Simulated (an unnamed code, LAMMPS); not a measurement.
# Liquid 1,3,5-triphenylbenzene at 473 K (84 atoms): a short ab initio trajectory, part 2 of 3

Wanted: a short trajectory of liquid 1,3,5-triphenylbenzene at 473 K (84 atoms) with its pair distributions.

unnamed code; Kohn-Sham DFT, PBE+D4, PAW (set soft_2), plane waves.

The cell: 48 C and 36 H. The network of contacts between molecules at the start is that of the classical potential that made the cell. The density was typed from a rule of thumb and may lie off the real one at this temperature. Only the Γ point is sampled, in a cell whose shortest periodic width is 10 Å.

So far. Step 3 (Single point at the start): The r.m.s. force component of 1.3 eV/Å sets the starting point.

### 4. Dynamics at 473 K

A Nosé–Hoover thermostat steers the temperature while disturbing the dynamics little. The time step is 0.5 fs, short enough for the stretching of bonds to hydrogen.

Input file input.yaml:

```yaml
crystal:
  lattice:
    - [9.95972, 0.0, 0.0]
    - [0.0, 9.95972, 0.0]
    - [0.0, 0.0, 9.95972]
  atoms:
    [... the 84 atom lines of step 3 ...]
kpoints:
  mp_grid: { grid: [1, 1, 1] }
hamiltonian:
  xc: pbe
  dispersion: d4
scf:
  occupations: { method: gaussian, width: 0.05 }
output:
  forces: true
md:
  timestep: 0.5
  n_steps: 800
  ensemble: nvt_nose_hoover
  temperature: 473
  initial_velocities: maxwell_boltzmann
  seed: 383
```

On the command line:

```
$ dft run input.yaml --threads 4 --pin off --max-ram 8192MiB --backend cpu --events-out ev --progress --plain --runs-dir out
```

Numbers of over 12 decimals in the logs are rounded to 6 here.

Log:

```text
Warning: md: disabling space-group detection — thermal motion breaks the input geometry's symmetry, so no spatial operation reduces the k-mesh or symmetrises the density; time reversal is kept, so that k and −k are solved as one point where they differ and the mesh holds both, and exact exchange and, on two spinor components, a DFT+U term hold to it where the run has them: [...]
[...]
Crystal: 84 atoms, lattice volume = 987.965 Å³
Basis set: ecut = 420 eV, 19309 PW (Γ), exchange–correlation on 144×144×144 points (8 copies of the dense FFT grid, shifted against one another)
Bands: 198, of which v1, the nominal top of the filled ones, is band 114 counted from 1 (113 counted from 0)
Symmetry: 1 space group operations
k-points: 1
[...]
SCF iter   1: F=—  HF=-12616.632072 eV  |F-HF|=—  |Δ(HF+E_count)|=         —  Δρ=3.49e-3  dr2=1.45e-1  ethr=1.77e-3  ⟨swp⟩=6.0  Hψ=908  notcnv=0  defer=42
[...]
SCF iter   9: F=-12616.632206 eV  HF=-12616.632207 eV  |F-HF|=5.83e-8  |Δ(HF+E_count)|=   1.10e-7  Δρ=2.11e-6  dr2=7.00e-8  ethr=3.68e-11  ⟨swp⟩=4.0  Hψ=534  notcnv=0
SCF 1 converged in 9 iterations: F = -12616.632206 eV  dr2 = 7.00e-8
[...]
md step     0: t =     0.00 fs  T =   473.0 K  F+E_penalty+E_count = -12616.63220646 eV  E_kin = 5.074618 eV  conserved = -12611.55758816 eV  (9 SCF iters)
[... from here on, the SCF cycles and remarks between the steps are left out ...]
md step     1: t =     0.50 fs  T =   477.2 K  F+E_penalty+E_count = -12616.67897715 eV  E_kin = 5.120117 eV  conserved = -12611.55885993 eV  (8 SCF iters, 3 dispersion substeps)
md step     2: t =     1.00 fs  T =   487.5 K  F+E_penalty+E_count = -12616.79216617 eV  E_kin = 5.230440 eV  conserved = -12611.56172329 eV  (8 SCF iters, 3 dispersion substeps)
md step     3: t =     1.50 fs  T =   499.8 K  F+E_penalty+E_count = -12616.92629191 eV  E_kin = 5.362058 eV  conserved = -12611.56421937 eV  (8 SCF iters, 3 dispersion substeps)
md step     4: t =     2.00 fs  T =   510.3 K  F+E_penalty+E_count = -12617.03989194 eV  E_kin = 5.474666 eV  conserved = -12611.56518439 eV  (8 SCF iters, 3 dispersion substeps)
md step     5: t =     2.50 fs  T =   517.2 K  F+E_penalty+E_count = -12617.11390922 eV  E_kin = 5.549140 eV  conserved = -12611.56467888 eV  (4 SCF iters, 3 dispersion substeps)
md step     6: t =     3.00 fs  T =   520.9 K  F+E_penalty+E_count = -12617.15219450 eV  E_kin = 5.588614 eV  conserved = -12611.56341519 eV  (4 SCF iters, 3 dispersion substeps)
md step     7: t =     3.50 fs  T =   522.8 K  F+E_penalty+E_count = -12617.17156872 eV  E_kin = 5.609167 eV  conserved = -12611.56213231 eV  (4 SCF iters, 3 dispersion substeps)
md step     8: t =     4.00 fs  T =   524.7 K  F+E_penalty+E_count = -12617.19064844 eV  E_kin = 5.628947 eV  conserved = -12611.56129837 eV  (3 SCF iters, 3 dispersion substeps)
md step     9: t =     4.50 fs  T =   527.6 K  F+E_penalty+E_count = -12617.22231959 eV  E_kin = 5.660691 eV  conserved = -12611.56105995 eV  (3 SCF iters, 3 dispersion substeps)
md step    10: t =     5.00 fs  T =   532.1 K  F+E_penalty+E_count = -12617.27109164 eV  E_kin = 5.709027 eV  conserved = -12611.56129666 eV  (8 SCF iters, 3 dispersion substeps)
md step    11: t =     5.50 fs  T =   538.0 K  F+E_penalty+E_count = -12617.33461035 eV  E_kin = 5.771857 eV  conserved = -12611.56174849 eV  (4 SCF iters, 3 dispersion substeps)
md step    12: t =     6.00 fs  T =   544.7 K  F+E_penalty+E_count = -12617.40732850 eV  E_kin = 5.843848 eV  conserved = -12611.56219455 eV  (4 SCF iters, 3 dispersion substeps)
md step    13: t =     6.50 fs  T =   551.7 K  F+E_penalty+E_count = -12617.48359328 eV  E_kin = 5.919363 eV  conserved = -12611.56261627 eV  (4 SCF iters, 3 dispersion substeps)
md step    14: t =     7.00 fs  T =   558.6 K  F+E_penalty+E_count = -12617.55779286 eV  E_kin = 5.992565 eV  conserved = -12611.56323080 eV  (4 SCF iters, 3 dispersion substeps)
md step    15: t =     7.50 fs  T =   564.3 K  F+E_penalty+E_count = -12617.62126443 eV  E_kin = 6.054533 eV  conserved = -12611.56429381 eV  (4 SCF iters, 3 dispersion substeps)
md step    16: t =     8.00 fs  T =   567.7 K  F+E_penalty+E_count = -12617.65895267 eV  E_kin = 6.090268 eV  conserved = -12611.56574314 eV  (3 SCF iters, 3 dispersion substeps)
md step    17: t =     8.50 fs  T =   566.7 K  F+E_penalty+E_count = -12617.65085082 eV  E_kin = 6.080350 eV  conserved = -12611.56699432 eV  (4 SCF iters, 3 dispersion substeps)
md step    18: t =     9.00 fs  T =   560.2 K  F+E_penalty+E_count = -12617.58092387 eV  E_kin = 6.009651 eV  conserved = -12611.56714496 eV  (4 SCF iters, 3 dispersion substeps)
md step    19: t =     9.50 fs  T =   548.1 K  F+E_penalty+E_count = -12617.45031876 eV  E_kin = 5.880006 eV  conserved = -12611.56551930 eV  (4 SCF iters, 3 dispersion substeps)
md step    20: t =    10.00 fs  T =   533.0 K  F+E_penalty+E_count = -12617.28652852 eV  E_kin = 5.718669 eV  conserved = -12611.56237097 eV  (8 SCF iters, 3 dispersion substeps)
md step    21: t =    10.50 fs  T =   519.4 K  F+E_penalty+E_count = -12617.13823043 eV  E_kin = 5.572767 eV  conserved = -12611.55926182 eV  (5 SCF iters, 3 dispersion substeps)
md step    22: t =    11.00 fs  T =   511.4 K  F+E_penalty+E_count = -12617.05156499 eV  E_kin = 5.486477 eV  conserved = -12611.55816049 eV  (4 SCF iters, 3 dispersion substeps)
md step    23: t =    11.50 fs  T =   510.3 K  F+E_penalty+E_count = -12617.04173577 eV  E_kin = 5.474447 eV  conserved = -12611.55961760 eV  (4 SCF iters, 3 dispersion substeps)
md step    24: t =    12.00 fs  T =   514.0 K  F+E_penalty+E_count = -12617.08518907 eV  E_kin = 5.514501 eV  conserved = -12611.56225007 eV  (4 SCF iters, 3 dispersion substeps)
[...]
md step   793: t =   396.50 fs  T =   383.4 K  F+E_penalty+E_count = -12617.66398784 eV  E_kin = 4.112971 eV  conserved = -12611.56528100 eV  (4 SCF iters, 3 dispersion substeps)
md step   794: t =   397.00 fs  T =   385.4 K  F+E_penalty+E_count = -12617.68335273 eV  E_kin = 4.134566 eV  conserved = -12611.56614880 eV  (4 SCF iters, 3 dispersion substeps)
md step   795: t =   397.50 fs  T =   389.6 K  F+E_penalty+E_count = -12617.72695426 eV  E_kin = 4.179834 eV  conserved = -12611.56766571 eV  (4 SCF iters, 3 dispersion substeps)
md step   796: t =   398.00 fs  T =   394.0 K  F+E_penalty+E_count = -12617.77263888 eV  E_kin = 4.227308 eV  conserved = -12611.56915686 eV  (4 SCF iters, 3 dispersion substeps)
md step   797: t =   398.50 fs  T =   396.7 K  F+E_penalty+E_count = -12617.79869080 eV  E_kin = 4.255972 eV  conserved = -12611.56991503 eV  (4 SCF iters, 3 dispersion substeps)
md step   798: t =   399.00 fs  T =   396.6 K  F+E_penalty+E_count = -12617.79433273 eV  E_kin = 4.255335 eV  conserved = -12611.56963544 eV  (4 SCF iters, 3 dispersion substeps)
md step   799: t =   399.50 fs  T =   394.3 K  F+E_penalty+E_count = -12617.76428173 eV  E_kin = 4.229874 eV  conserved = -12611.56853643 eV  (4 SCF iters, 3 dispersion substeps)
md step   800: t =   400.00 fs  T =   391.1 K  F+E_penalty+E_count = -12617.72552151 eV  E_kin = 4.196043 eV  conserved = -12611.56713432 eV  (8 SCF iters, 3 dispersion substeps)
SCF converged after 8 iterations
Free energy (F): -12617.725522 eV
[...]
Internal energy: -12617.725522 eV  (E = F + TS)
E sigma→0 (E₀):  -12617.725522 eV
Fermi energy:    1.334028 eV
[...]
--- Forces (eV/Å), atoms counted from 1 ---
  atom   1  C      0.29081534     1.33417878     0.48255378
  atom   2  C     -0.74491453    -0.68957702     1.24929583
  atom   3  C      0.39469792    -1.52087332    -1.60068797
  atom   4  C     -0.19861941     2.87505516     2.26821744
  atom   5  C      0.66320982    -1.67807419    -1.72982344
  atom   6  C     -1.34519114    -0.77533226    -0.11117419
  atom   7  C     -0.25214502    -0.55412901     0.51004646
  atom   8  C     -0.77193886    -1.03131121     0.38274260
  atom   9  C      1.93549519     0.27824130    -1.85557599
  atom  10  C     -1.05821207     0.74096124     0.49025420
  atom  11  C     -0.99271226    -0.09970010     1.31318484
  atom  12  C      1.58060352     1.19701419     0.26301358
  atom  13  C     -1.76265544    -0.30861748     1.19522175
  atom  14  C     -0.14871347     0.02070801    -0.72201525
[...]
atom  83  H      0.34965817    -1.01852833    -0.22969191
  atom  84  H     -0.73464129     0.56543319     0.32242465
  max |Σ_I F_I| component: 3.45e-5 eV/Å
--- MD trajectory: 800 steps, t = 0.0 → 400.0 fs ---
  final state: T = 391.1 K   F+E_penalty+E_count = -12617.72552151 eV   E_kin = 4.196043 eV
  conserved energy: peak-to-peak 1.331e-2 eV (1.585e-4 eV/atom) over 400.0 fs
```

It took 42 min on 4 threads of Arm Neoverse V2, shared host; peak memory 0.97 GiB.

The program notes that it switched symmetry off.

The trajectory, sampled:

```csv
time (fs),T (K),potential (meV/atom),conserved (meV/atom)
0.0,473,0.0,0.00
26.5,488,-2.5,-0.04
53.5,489,-4.0,-0.08
80.0,457,-1.3,-0.05
106.5,509,-9.9,-0.10
133.5,431,-1.9,-0.05
160.0,452,-6.5,-0.07
186.5,426,-5.5,-0.07
213.5,401,-4.6,-0.06
240.0,445,-12.9,-0.08
266.5,418,-12.5,-0.11
293.5,432,-16.8,-0.11
320.0,435,-19.1,-0.11
346.5,348,-9.0,-0.12
373.5,443,-21.0,-0.11
400.0,391,-13.0,-0.11
```

Mean square displacement from the first frame to the last: C 0.28 Å², H 0.55 Å².

Mean square displacement against time lag:

```csv
time lag (fs),C (Å²),H (Å²)
0.5,2.5e-5,2.6e-4
8.5,0.00584,0.0452
17.0,0.0157,0.0990
25.0,0.0235,0.0996
33.5,0.0322,0.0994
42.0,0.0414,0.130
50.0,0.0514,0.166
58.5,0.0624,0.188
67.0,0.0731,0.201
75.0,0.0841,0.221
83.5,0.0951,0.247
91.5,0.104,0.269
100.0,0.114,0.290
108.5,0.126,0.315
116.5,0.138,0.347
125.0,0.151,0.385
133.5,0.165,0.410
141.5,0.178,0.425
150.0,0.190,0.450
158.0,0.201,0.480
166.5,0.214,0.512
175.0,0.230,0.539
183.0,0.245,0.558
191.5,0.258,0.585
200.0,0.270,0.615
```

The drift taken off is the plain mean over atoms, not the centre of mass, so with hydrogen in the cell the heavy atoms' values at short lags are too large.

Over the second half of 400 fs the temperature averages 416 K with swings of 31 K r.m.s. The conserved energy stays within 0.16 meV/atom, peak to peak. From first frame to last H has the largest mean square displacement, 0.55 Å² at the end; the farthest move is 1.58 Å. The run spans 0.40 ps, too short for its means to be equilibrium values.

### 5. Structure statistics late in the run

The g(r) is a mean over the second half; what follows it is taken at the last frame.

Bonds before and after, by the cutoffs listed below:

```csv
pair,bonds before,bonds after,mean before (Å),mean after (Å),spread before (Å),spread after (Å)
C-C,54,54,1.396,1.401,0.039,0.036
C-H,36,36,1.083,1.087,0.032,0.031
```

Density 1.03 g/cm³, 11.76 Å³ an atom.

Mean of 14 frames. Pair distribution functions g(r), in bins of 0.2 Å:

```csv
r (Å),total,C-C,C-H,H-H
1.00,2.07,0.00,4.22,0.00
1.20,1.29,0.00,2.65,0.00
1.40,2.94,9.01,0.00,0.00
1.60,0.09,0.28,0.00,0.02
1.80,0.04,0.00,0.00,0.23
2.00,0.36,0.00,0.66,0.19
2.20,1.50,0.03,2.84,0.54
2.40,1.41,3.17,0.14,1.70
2.60,0.96,0.97,0.66,1.73
2.80,0.95,0.96,0.91,1.04
3.00,0.58,0.23,0.72,0.81
3.20,0.55,0.21,0.72,0.72
3.40,1.14,0.24,1.90,0.70
3.60,0.76,0.61,0.85,0.76
3.80,1.16,1.23,1.25,0.75
4.00,0.96,0.74,1.09,1.00
4.20,1.03,0.96,0.90,1.52
4.40,1.11,1.19,0.95,1.42
4.60,1.02,1.03,1.03,0.94
4.80,1.07,1.17,1.06,0.93
```

Bonds by pair of elements; cutoffs follow the first minimum of g(r), held within bounds set by covalent radii, and pairs that aren't listed don't count as bonded:

```csv
pair A-B,cutoff (Å),bonds,mean length (Å),spread (Å),shortest (Å),B about A,A about B
C-C,1.85,54,1.40,0.036,1.33,2.25,2.25
C-H,1.34,36,1.09,0.031,1.02,0.75,1
```

How many atoms have how many bonded neighbours:

```csv
element,mean,1,3
C,3,0,48
H,1,36,0
```

Bond angles, per cent of each kind in bins of 5°:

```csv
angle (°),C-C-C,C-C-H
105–110,0.0,4.2
110–115,4.2,11.1
115–120,45.8,34.7
120–125,45.8,36.1
125–130,4.2,12.5
130–135,0.0,1.4
```

Bond angles (no mean is given where the spread exceeds 20°):

```csv
angle,count,mean (°),spread (°)
C-C-C,72,120,2.8
C-C-H,72,120,4.9
```

Rings of the network by King's shortest-path rule, up to 12 atoms, one path for each pair of neighbours; H, halogens, alkali and alkaline-earth atoms are left out, and the last column divides by all other atoms, bonded or not:

```csv
ring size (atoms),rings,per network atom
6,8,0.167
```

With the cutoffs above, all C atoms have 3 and all H atoms have 1 bonded neighbour. The C-C-C angle averages 120° with a spread of 3°. All rings counted have 6 atoms.

[end of part 2 of 3]

[Logs are printed without paths, hosts, clocks, repeated set-up lines and the standing remarks that a program may print on its own settings, such as how far it seeks lower states.]

[Hosts, paths, dates, database ids (printed as entryN), source tags and the programs' standing remarks are cut or masked in the printed files.]
